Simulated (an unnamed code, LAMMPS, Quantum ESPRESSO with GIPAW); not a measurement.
# Separating shift and quadrupolar coupling in 17O MQMAS of a model silicate glass

The model is a silicate glass of 35 atoms, Si11ZnO23, relaxed by DFT; shifts by GIPAW (PBE, against liquid water), field gradients by PAW. The triple-quantum MAS spectrum is simulated at 14.1 T (81.4 MHz, spin 5/2), sheared, with both axes in ppm so that δ_F1 = δ_iso − (10/17) δ_QIS and the centre of gravity δ_F2 = δ_iso + δ_QIS.

```csv
ridge,atoms,δ_F1 (ppm),δ_F2 (ppm)
1,1,113.70,47.54
2,1,83.30,61.07
3,1,80.84,11.00
4,1,75.23,11.79
5,1,74.89,23.25
6,1,74.34,9.13
7,1,73.31,12.31
8,1,71.18,21.44
9,1,70.36,4.16
10,1,69.69,-0.43
11,1,68.76,16.06
12,1,68.74,11.22
13,1,68.47,21.04
14,1,68.27,6.95
15,1,65.88,5.46
16,1,65.59,-0.81
17,1,64.83,24.32
18,1,64.03,1.48
19,1,62.95,12.80
20,1,62.79,28.84
21,1,56.29,-0.79
22,1,55.68,-16.36
23,1,31.62,-8.11
```

Q: What are the isotropic shift and the quadrupolar product behind each ridge?

δ_iso = (17 δ_F1 + 10 δ_F2) / 27 and δ_QIS = (17/27)(δ_F2 − δ_F1) = −6000 (P_Q/ν0)² ppm, with P_Q = |C_Q| (1 + η²/3)^½.

```csv
ridge,δ_iso (ppm),P_Q (MHz),surroundings in the model,mean bond (Å),bridge angle (°)
1,89.2,6.78,O on 3 (SiSiSi),1.807,-
2,75.1,3.93,non-bridging Si-O,1.567,-
3,55.0,6.97,bridging Si-O-Si,1.655,128
4,51.7,6.64,bridging Si-O-Si,1.630,150
5,55.8,5.99,bridging Si-O-Si,1.634,127
6,50.2,6.73,bridging Si-O-Si,1.619,167
7,50.7,6.51,bridging Si-O-Si,1.621,157
8,52.8,5.88,bridging Si-O-Si,1.635,142
9,45.8,6.79,bridging Si-O-Si,1.628,145
10,43.7,6.98,bridging Si-O-Si,1.640,142
11,49.2,6.05,bridging Si-O-Si,1.621,142
12,47.4,6.33,bridging Si-O-Si,1.627,154
13,50.9,5.74,bridging Si-O-Si,1.641,130
14,45.6,6.53,bridging Si-O-Si,1.629,155
15,43.5,6.48,bridging Si-O-Si,1.625,148
16,41.0,6.80,bridging Si-O-Si,1.624,151
17,49.8,5.31,bridging Si-O-Si,1.638,124
18,40.9,6.60,bridging Si-O-Si,1.627,151
19,44.4,5.91,bridging Si-O-Si,1.625,140
20,50.2,4.86,non-bridging Si-O,1.575,-
21,35.2,6.30,bridging Si-O-Si,1.634,137
22,29.0,7.08,bridging Si-O-Si,1.633,161
23,16.9,5.26,non-bridging Si-O,1.593,-
```

The last columns come from the model and can't be read from the spectrum alone. By surroundings the 17O shifts are O on 3 (SiSiSi): 89.2; non-bridging Si-O: 16.9 to 75.1; bridging Si-O-Si: 29.0 to 55.8 ppm. The shares of structural units belong to this one small cell, cooled at 20 K/ps, and are not those of a real glass. In tests on four oxide crystals this set-up gave field gradients 4 to 9 % above those of a second PAW code at oxygen, and 6 % below at Al in corundum. The response used a single k-point, (¼, ¼, ¼). In tests on three oxide cells of about 25 atoms that left errors of 1 to 3.5 ppm on Si and Al, under 1 ppm on B, Li and H and 5 to 12 ppm on O (r.m.s., against a shifted 2×2×2 mesh); other nuclei were not tested. Spans missed by up to 10 ppm on Si and Al and by tens of ppm on O, so none are given for anions. The reference line of 17O has a scatter of 5.0 ppm.

Measured cost of this study's runs, whether or not they are used above (PBE, ZnSi11O23, 35 atoms), on shared hosts:

| program | run | k-mesh | cutoff | hardware | wall time |
| --- | --- | --- | --- | --- | --- |
| unnamed code | SCF and fields at the nuclei | 2×2×2 | 420 eV | 8 threads of Arm Neoverse V2 | 8.4 s |

Each time is that of one step. Some steps read the files of earlier runs, which need not all be listed here.

[Logs are printed without paths, hosts, clocks, repeated set-up lines and the standing remarks that a program may print on its own settings, such as how far it seeks lower states.]

[Hosts, paths, dates, database ids (printed as entryN), source tags and the programs' standing remarks are cut or masked in the printed files.]

[Where a shifted k mesh is named, it is that of the shielding runs; field gradients and relaxations by the unnamed code can have run on the unshifted mesh.]

[This study's Quantum ESPRESSO runs used a patched development version (8.0dev).]
